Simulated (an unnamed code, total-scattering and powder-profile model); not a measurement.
# Cell from a noisy scan: Sr4Se3O

Simulated profile: kinematic lines, pseudo-Voigt shape with a Gaussian part from the instrument and a Lorentzian part 0.9λ/(D cos θ) + 4ε tan θ from the sample; no absorption or asymmetry.

Set-up: Cu Kα1+Kα2 X-rays, λ = 1.5406 Å (Kα1); 5° to 70° in steps of 0.01°; instrument width H² = U tan²θ + V tan θ + W with U = 0.02, V = -0.00616, W = 0.00674 deg²; strongest peak 10000 counts, Poisson noise, background 1 % of it at low angle. The phase is pure Sr4Se3O. The structure is made up (other elements in a known structure type) and was relaxed with DFT (PBE) in that symmetry; it need not be stable. Peaks picked from the smoothed scan:

```csv
2θ (°),height,FWHM (°)
14.509,7.6,0.124
20.570,6.3,0.136
25.251,5.1,0.158
29.235,100.0,0.165
32.771,3.0,0.166
36.012,2.2,0.192
41.812,57.1,0.209
44.480,1.3,0.247
47.043,0.9,0.237
49.458,1.7,0.240
51.835,17.0,0.245
54.078,0.6,0.264
56.337,0.9,0.291
60.620,6.6,0.278
62.630,0.7,0.232
64.688,0.5,0.154
66.690,0.6,0.186
68.685,15.2,0.327
```

Picked widths are read at half the prominence, so those of peaks with close neighbours or at the end of the range are artefacts. Each line has a Kα2 partner, which isn't picked apart here.

Q: What cell do the peaks give, and how far can it be trusted?

On cubic axes (1/d² = (h² + k² + l²)/a²) the peaks free of neighbours at other d are 14.509° = 100, 20.570° = 110, 25.251° = 111, 29.235° = 200, 32.771° = 210, 36.012° = 211, 41.812° = 220, 49.458° = 311, 51.835° = 222, 60.620° = 400, 68.685° = 420. Least squares on the picked positions gives a = 6.1056 Å, r.m.s. 0.0090° in 2θ. The other picked peaks are weak, overlap or lie at the end of the range, and are left out of the fit. Where Kα1 and Kα2 aren't resolved the maximum lies above the Kα1 position, which biases the cell low.

The simulation used a = 6.1067 Å in Pm-3m, with crystallites of 200 nm and microstrain 0.0005; 18 lines above 0.2 % of the strongest lie in the range and 18 maxima were picked. The fitted edges miss the true ones by up to 0.0012 Å.

In the true structure no condition holds for general hkl: the lattice is primitive. The space group sets no further condition on zones or rows. Absences alone leave P23, Pm-3, P432, P-43m and Pm-3m; intensities must choose among them.

Run time: 8.2 s on 4 threads of Arm Neoverse V2, shared host (unnamed code, cell relaxation, PBE, Sr4Se3O, 8 atoms, k-mesh 5×5×5, cutoff 420 eV).

[Logs are printed without paths, hosts, clocks, repeated set-up lines and the standing remarks that a program may print on its own settings, such as how far it seeks lower states.]

[A formula made up here can match a known compound.]
